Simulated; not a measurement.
# What other settings do to the phonons of LaScSeO2 (built on the sites of a database entry of La2SeO2)

Aim: a phonon run on LaScSeO2 (built on the sites of a database entry of La2SeO2) at the usual settings, then tests of other inputs against it.

Calculated with an electronic-structure code; DFT PBEsol, scalar-relativistic, plane waves, PAW.

The structure was built from a prototype and need not be the compound's stable phase.

### 1. The starting structure

It takes space group P3m1 (No. 156, trigonal). The conventional cell has a = 3.846 Å, b = 3.846 Å, c = 6.684 Å, α = 90.00°, β = 90.00°, γ = 120.00°. Nearest to La lie 4 O at 2.34 to 2.36 Å and 3 Se at 3.06 Å. Nearest to Sc lie 4 O at 2.06 to 2.26 Å and 3 Se at 2.85 Å. Nearest to Se lie 3 Sc at 2.85 Å and 3 La at 3.06 Å. Nearest to O lie 3 Sc at 2.26 Å and 1 La at 2.36 Å. Nearest to O lie 1 Sc at 2.06 Å and 3 La at 2.34 Å. Farther neighbours and most contacts between anions are not listed.

### 2. Zone-centre response

The cell comes from relaxations at this level that are not shown. The zone centre comes first: it holds the modes that light can see, as far as symmetry allows. The response to a homogeneous field gives the Born charges and the dielectric tensor.

input.yaml reads:

```yaml
crystal:
  lattice:
    - [3.8458444813, 0.0, 0.0]
    - [-1.9229222406, 3.3305990198, 0.0]
    - [0.0, 0.0, 6.68445211]
  atoms:
    - { symbol: La, position: [0.3333333333, 0.6666666667, 0.2868070165] }
    - { symbol: Sc, position: [0.6666666667, 0.3333333333, 0.7041988796] }
    - { symbol: Se, position: [0.0, 0.0, -0.0278267783] }
    - { symbol: O, position: [0.3333333333, 0.6666666667, 0.6401389481] }
    - { symbol: O, position: [0.6666666667, 0.3333333333, 0.3966819341] }
kpoints:
  mp_grid: { grid: [9, 9, 4] }
hamiltonian:
  xc: pbesol
scf:
  occupations: { method: fixed }
output:
  eigenvalues: true
phonons:
  method: dfpt
  dielectric: true
  rigid_motions: translations
```

Run with:

```console
$ dft run input.yaml --threads 8 --pin off --max-ram 14336MiB --backend cpu --events-out ev --progress --plain --runs-dir out
```

Numbers of over 12 decimals in the logs are rounded to 6 here.

What it wrote:

```text
Engine: dft, aarch64-unknown-linux-gnu
Pseudopotentials: kind: paw
Pseudopotential: La, paw, valence charge 11, recommended cutoff 420 eV (normal), La.paw
Pseudopotential: Sc, paw, valence charge 11, recommended cutoff 420 eV (normal), Sc.paw
Pseudopotential: Se, paw, valence charge 16, recommended cutoff 420 eV (normal), Se.paw
Pseudopotential: O, paw, valence charge 6, recommended cutoff 420 eV (normal), O.paw
Functional definition: PBEsol
  exchange = pbesol_x
  correlation = pbesol_c
Crystal: 5 atoms, lattice volume = 85.621 Å³
Basis set: ecut = 420 eV, 1643 PW (Γ), exchange–correlation on 54×54×90 points (8 copies of the dense FFT grid, shifted against one another)
Bands: 30, of which v1, the nominal top of the filled ones, is band 25 counted from 1 (24 counted from 0)
Symmetry: 6 space group operations
k-points: 95 of 324 (irreducible under 2 space group operations, time reversal used)
Non-local potential: La, projectors of the file, l = 0: 3, l = 1: 2, l = 2: 2, l = 3: 3
Non-local potential: Sc, projectors of the file, l = 0: 3, l = 1: 2, l = 2: 3, l = 3: 1
Non-local potential: Se, projectors of the file, l = 0: 2, l = 1: 2, l = 2: 3, l = 3: 1
Non-local potential: O, projectors of the file, l = 0: 2, l = 1: 2, l = 2: 1
PAW form: soft (Blöchl's): semilocal exchange-correlation on the pseudo side does not see the compensation charge
PAW frozen core: La, regenerated for the run's functional, and the local potential with it (the file was generated under x = pbe(κ = 0.804, μ = 0.219515), c = pbe(β = 0.066725))
PAW frozen core: Sc, regenerated for the run's functional, and the local potential with it (the file was generated under x = pbe(κ = 0.804, μ = 0.219515), c = pbe(β = 0.066725))
PAW frozen core: Se, regenerated for the run's functional, and the local potential with it (the file was generated under x = pbe(κ = 0.804, μ = 0.219515), c = pbe(β = 0.066725))
PAW frozen core: O, regenerated for the run's functional, and the local potential with it (the file was generated under x = pbe(κ = 0.804, μ = 0.219515), c = pbe(β = 0.066725))
PAW one-centre angular grid: La, 590 points (default); XC on 64 Gauss nodes
PAW one-centre angular grid: Sc, 590 points (default); XC on 64 Gauss nodes
PAW one-centre angular grid: Se, 590 points (default); XC on 64 Gauss nodes
PAW one-centre angular grid: O, 110 points (default); XC on 64 Gauss nodes
Initial density: superposition of atomic densities (neutral atoms: chi_scale 0, normalization atom), corrected by the library's trained network
Initial wavefunctions: pseudopotential atomic-orbital guess
Functional: x = pbesol(κ = 0.804, μ = 0.123457), c = pbesol(β = 0.046)
SCF iter   1: F=—  HF=-14828.253804 eV  |F-HF|=—  |Δ(HF+E_count)|=         —  Δρ=1.20e-2  dr2=1.14e-1  ethr=1.77e-3  ⟨swp⟩=4.2  Hψ=10059  notcnv=0  defer=255
preconditioner: auto → Resta (q_TF=auto, 2.494 Å⁻¹)  ε∞=5.1  [insulator: Δε(μ)=1.917 eV  Ē_g=10.819 eV  n_scr=22 (ndim 8)  ℏωp=22.0 eV  f_vac=0.018  ε∞_Penn≈5.1]
SCF iter   2: F=—  HF=-14828.233492 eV  |F-HF|=—  |Δ(HF+E_count)|=   2.03e-2  Δρ=4.59e-3  dr2=1.45e-2  ethr=2.29e-4  ⟨swp⟩=3.0  Hψ=5391  notcnv=0  defer=279
SCF iter   3: F=—  HF=-14828.231048 eV  |F-HF|=—  |Δ(HF+E_count)|=   2.44e-3  Δρ=1.51e-3  dr2=1.61e-3  ethr=2.89e-5  ⟨swp⟩=2.9  Hψ=4429  notcnv=0  defer=282
SCF iter   4: F=—  HF=-14828.231279 eV  |F-HF|=—  |Δ(HF+E_count)|=   2.32e-4  Δρ=6.53e-4  dr2=3.65e-4  ethr=3.22e-6  ⟨swp⟩=2.1  Hψ=4944  notcnv=0  defer=282
SCF iter   5: F=—  HF=-14828.231240 eV  |F-HF|=—  |Δ(HF+E_count)|=   3.90e-5  Δρ=2.04e-4  dr2=3.53e-5  ethr=7.30e-7  ⟨swp⟩=2.0  Hψ=4186  notcnv=0  defer=240
SCF iter   6: F=—  HF=-14828.231245 eV  |F-HF|=—  |Δ(HF+E_count)|=   4.73e-6  Δρ=4.94e-5  dr2=2.62e-6  ethr=7.07e-8  ⟨swp⟩=2.0  Hψ=4346  notcnv=0  defer=171
SCF iter   7: F=—  HF=-14828.231249 eV  |F-HF|=—  |Δ(HF+E_count)|=   4.27e-6  Δρ=1.45e-5  dr2=2.12e-7  ethr=5.24e-9  ⟨swp⟩=2.0  Hψ=4216  notcnv=0  defer=144
SCF iter   8: F=—  HF=-14828.231249 eV  |F-HF|=—  |Δ(HF+E_count)|=   8.98e-8  Δρ=4.04e-6  dr2=1.93e-8  ethr=4.24e-10  ⟨swp⟩=2.0  Hψ=5073  notcnv=0  defer=144
SCF iter   9: F=—  HF=-14828.231249 eV  |F-HF|=—  |Δ(HF+E_count)|=   5.41e-9  Δρ=1.28e-6  dr2=1.37e-9  ethr=3.87e-11  ⟨swp⟩=2.0  Hψ=5035  notcnv=0  defer=144
SCF iter  10: F=—  HF=-14828.231249 eV  |F-HF|=—  |Δ(HF+E_count)|=  8.13e-10  Δρ=4.00e-7  dr2=2.61e-10  ethr=2.74e-12  ⟨swp⟩=2.0  Hψ=5038  notcnv=0  defer=144
SCF iter  11: F=-14828.231249 eV  HF=-14828.231249 eV  |F-HF|=3.64e-12  |Δ(HF+E_count)|=  3.09e-11  Δρ=1.50e-7  dr2=2.23e-11  ethr=1.00e-12  ⟨swp⟩=15.2  Hψ=18725  notcnv=0
SCF 1 converged in 11 iterations: F = -14828.231249 eV  dr2 = 2.23e-11
  greatest PAW one-centre occupation: 1.000 electrons in one spin orbital (limit 2), on the Se atom at site 2 (counted from 0), in its partial waves of l = 2
NSCF: frozen V_eff on 4 k-points
DFPT response loops at Γ: preconditioner auto → Resta (q_TF=auto, 2.494 Å⁻¹)  ε∞=5.6 (no band partly filled); β = 1.00, the filter's whole step (`scf.mixing.beta` (0.50) is not read by the response loops at its default; to damp them type it under 1.00, their step now; it binds the ground state too); Broyden in place of MSR1
── the response to a field inside a basis, on 10×10×4 k-points: an SCF that follows is theirs, and a resumed run solves both again ──
Bands: 26, of which v1, the nominal top of the filled ones, is band 25 counted from 1 (24 counted from 0)
k-points: 110 of 400 (irreducible under 2 space group operations, time reversal used)
Initial density: handed on by an earlier stage of this run
Initial wavefunctions: pseudopotential atomic-orbital guess (no wavefunctions were taken with the density)
Eigensolver: Dense (110 Hₖ)
SCF iter   1: F=—  HF=-14828.215261 eV  |F-HF|=—  |Δ(HF+E_count)|=         —  Δρ=3.15e-4  dr2=1.84e-5  ethr=1.00e-1
preconditioner: auto → Resta (q_TF=auto, 2.494 Å⁻¹)  ε∞=5.7  [insulator: Δε(μ)=2.022 eV  Ē_g=10.127 eV  n_scr=22 (ndim 8)  ℏωp=22.0 eV  f_vac=0.018  ε∞_Penn≈5.7]
SCF iter   2: F=—  HF=-14828.215262 eV  |F-HF|=—  |Δ(HF+E_count)|=   1.23e-6  Δρ=1.39e-4  dr2=8.06e-6  ethr=3.69e-8
SCF iter   3: F=—  HF=-14828.215263 eV  |F-HF|=—  |Δ(HF+E_count)|=   6.65e-7  Δρ=7.44e-5  dr2=1.08e-6  ethr=1.61e-8
SCF iter   4: F=-14828.215263 eV  HF=-14828.215263 eV  |F-HF|=5.04e-8  |Δ(HF+E_count)|=   3.32e-7  Δρ=1.02e-5  dr2=7.81e-8  ethr=2.15e-9
SCF 1 converged in 4 iterations: F = -14828.215263 eV  dr2 = 7.81e-8
DFPT response loops at Γ: preconditioner auto → Resta (q_TF=auto, 2.494 Å⁻¹)  ε∞=5.4 (no band partly filled); β = 1.00, the filter's whole step (`scf.mixing.beta` (0.50) is not read by the response loops at its default; to damp them type it under 1.00, their step now; it binds the ground state too); Broyden in place of MSR1
SCF converged after 11 iterations
Free energy (F): -14828.231249 eV
Harris-Foulkes:  -14828.231249 eV  (|F-HF|=3.64e-12)
Internal energy: -14828.231249 eV  (E = F + TS)
E sigma→0 (E₀):  -14828.231249 eV
Fermi energy:    10.335299 eV
--- Per-component energies (eV) ---
  E_band       = -496.474781
  E_kinetic    = 926.684178
  E_local      = -4091.781141  (includes V_loc(G=0)·N_el)
  E_nonlocal   = -319.075149
  E_hartree    = 1793.116879
  E_xc         = -495.307029
  E_vxc        = -566.906368  (∫ρ·V_xc dr)
  E_paw        = -8431.721152  (= ΣΔE_a)
  E_vpaw       = -31.634413  (= ΣTr[D̂ρ^β])
  E_aug_tail   = 0.004270  (compensation charges beyond the density's cutoff)
  E_ewald      = -4211.529666
  E_core_change = 1.377561  (= ΣΔE_core)
  E_smearing   = -0.000000  (= −TS)
  E_closure    = 0.000000  (closes the sum)
  Σ components = -14828.231249   (vs F -14828.231249, Δ=0.00e0)
--- Band table (eV; the first three rows and the last of 95) ---
  k-point 0: bands = [... 21 lower, 7.1261, 9.7781, 10.2332, 10.2332, 12.4278, 13.3229, 13.3229, 14.2219, ... 1 higher]
  k-point 1: bands = [... 21 lower, 7.4464, 9.3854, 10.2823, 10.2823, 12.6019, 13.3105, 13.3105, 13.8910, ... 1 higher]
  k-point 2: bands = [... 21 lower, 7.9743, 8.8280, 10.3353, 10.3353, 12.8559, 13.2755, 13.2755, 13.5749, ... 1 higher]
  k-point 94: bands = [... 21 lower, 7.9756, 8.6394, 9.1476, 9.7655, 13.0619, 13.3108, 13.7109, 14.0522, ... 1 higher]
--- Phonons (Γ-DFPT): 10 representative perturbations + reference, on 95 of 324 k-points (Σ response iterations 38) ---
  k mesh reduced under 2 symmetry operations, with k and −k counted as one. Each operation leaves every solved perturbation unchanged. A smaller set is not considered because the run solves the response to a homogeneous field
  ASR residual: 2.200e-4 → 0.000e0 eV/Å²; symmetrization residual: 3.274e-6 eV/Å²
  ASR residual per site (eV/Å²): 1.40e-5 1.77e-4 3.66e-5 8.12e-5 2.20e-4
  Γ frequencies (cm⁻¹): 0.00 0.00 0.00 124.62 124.62 147.65 147.65 171.78 241.05 241.05 287.23 406.46 406.46 437.48 454.04
  ε∞ (high-frequency dielectric tensor):
        6.453595    -0.000000     0.000000
       -0.000000     6.453595    -0.000000
        0.000000    -0.000000     6.636065
  ε⁰ (static dielectric tensor: ions relaxed, cell fixed):
       23.695435     0.000000     0.000000
        0.000000    23.695435    -0.000000
        0.000000    -0.000000    17.633876
  ε⁰ − ε∞ (ionic part):
       17.241840     0.000000     0.000000
        0.000000    17.241840    -0.000000
        0.000000    -0.000000    10.997811
  softest optical mode at Γ: 124.62 cm⁻¹; the repairs (sum rule, projections) moved no ω² at Γ by more than (2.14 cm⁻¹)²
  Born effective charges Z* (e; rows j = field, columns β = displacement):
    site 0:
         3.92256   -0.00000    0.00000
        -0.00000    3.92256   -0.00000
         0.00000   -0.00000    4.75521
    site 1:
         3.72327    0.00000    0.00000
         0.00000    3.72327   -0.00000
         0.00000   -0.00000    4.16155
    site 2:
        -2.13165    0.00000   -0.00000
         0.00000   -2.13165    0.00000
        -0.00000    0.00000   -2.48598
    site 3:
        -2.69002    0.00000   -0.00000
         0.00000   -2.69002    0.00000
        -0.00000    0.00000   -3.07931
    site 4:
        -2.82415   -0.00000   -0.00000
        -0.00000   -2.82415    0.00000
        -0.00000    0.00000   -3.35147
  Z* charge neutrality: 3.927e-3 e pre-enforcement
  solved inside a basis spanned on kpoints, on 10×10×4 k-points, its susceptibility summed on 12×12×6: ε∞ is read to err by 2.0e-2, Z* by 1.9e-2 e (field_mesh: kpoints solves on kpoints); Z* is corrected for what the basis lacks
  optical modes at Γ without the LO–TO term, one row a degenerate level:
      ω (cm⁻¹)  modes    IR ((D/Å)²/amu)
        124.62      2             0.0135
        147.65      2            14.7163
        171.78      1             7.7073
        241.05      2            35.7477
        287.23      1             0.0007
        406.46      2            15.3888
        437.48      1             7.2041
        454.04      1            29.4073
  optical modes at Γ + LO–TO along q̂ = [1.0000, 0.0000, 0.0000]:
      ω (cm⁻¹)  modes    IR ((D/Å)²/amu)
        124.62      1             0.0068
        124.64      1             0.0001
        147.65      1             7.3581
        171.78      1             7.7073
        172.07      1             0.4687
        241.05      1            17.8739
        287.23      1             0.0007
        336.14      1             6.9624
[...]
optical modes at Γ + LO–TO along q̂ = [0.0000, 1.0000, 0.0000]:
      ω (cm⁻¹)  modes    IR ((D/Å)²/amu)
[...]
406.46      1             7.6944
        437.48      1             7.2041
        454.04      1            29.4073
        479.20      1            25.5019
  optical modes at Γ + LO–TO along q̂ = [0.0000, 0.0000, 1.0000]:
      ω (cm⁻¹)  modes    IR ((D/Å)²/amu)
        124.62      2             0.0135
        147.65      2            14.7163
        212.09      1             2.1085
        241.05      2            35.7477
        287.23      1             0.0003
        406.46      2            15.3888
        440.57      1             0.0599
        595.26      1            42.1506
```

Wall time 2.6 min (8 threads of Arm Neoverse N1, shared host); peak memory 1.6 GiB.

This step gave:

| Item | Value |
| --- | --- |
| gap on the k-mesh | 1.940 eV |
| volume per atom | 17.12 Å³ |
| sum-rule residual before enforcement | 2.20e-4 eV/Å² |
| miss of the charge sum rule | 0.003927 e |
| estimated error of the dielectric tensor | 0.01968 |
| estimated error of the Born charges | 0.01860 e |
| point group | 3m |
| highest optical mode at the zone centre (no LO-TO term) | 454.0 cm⁻¹ |
| lowest optical zone-centre mode | 124.6 cm⁻¹ |
| mean high-frequency dielectric constant | 6.514 |
| largest Born charge (third of the trace) | 4.200 e |
| mean static dielectric constant | 21.67 |
| top of the zone-centre spectrum with the field | 595.3 cm⁻¹ |

Without the LO-TO term. Patterns of degenerate modes are one choice out of their space. Modes at Γ, with each element's share of the kinetic energy:

```csv
mode,frequency (cm⁻¹),symmetry,La %,Sc %,Se %,O %
1,0.0,acoustic,47,15,27,11
2,0.0,acoustic,47,15,27,11
3,0.0,acoustic,47,15,27,11
4,124.6,E,44,27,28,1
5,124.6,E,44,27,28,1
6,147.7,E,0,56,43,0
7,147.7,E,0,56,43,0
8,171.8,A1,31,2,67,0
9,241.1,E,6,1,2,92
10,241.1,E,6,1,2,92
11,287.2,A1,21,63,4,13
12,406.5,E,3,0,0,96
13,406.5,E,3,0,0,96
14,437.5,A1,0,9,1,90
15,454.0,A1,1,11,2,87
```

Displacements in mode 4 (124.6 cm⁻¹), the largest set to 1:
```
La1 -0.01  0.72  0.00
Sc2  0.01 -1.00  0.00
Se3  0.01 -0.77  0.00
O4   0.00  0.05  0.00
O5   0.00  0.30  0.00
```

Displacements in mode 12 (406.5 cm⁻¹), the largest set to 1:
```
La1 -0.01 -0.07  0.00
Sc2  0.00 -0.04  0.00
Se3  0.00  0.00  0.00
O4  -0.02 -0.29  0.00
O5   0.08  1.00  0.00
```

Before it was imposed, the acoustic sum rule was missed by 2.2e-4 eV/Å² and the charge sum rule by 0.0039 e. Small misses are needed for a sound result but don't prove that mesh and cutoff are converged. The lowest optical mode is real, 125 cm⁻¹.

(Continued in part 2 of 3.)

[Logs are printed without paths, hosts, clocks, repeated set-up lines and the standing remarks that a program may print on its own settings, such as how far it seeks lower states.]

[Hosts, paths, dates, database ids (printed as entryN), source tags and the programs' standing remarks are cut or masked in the printed files.]
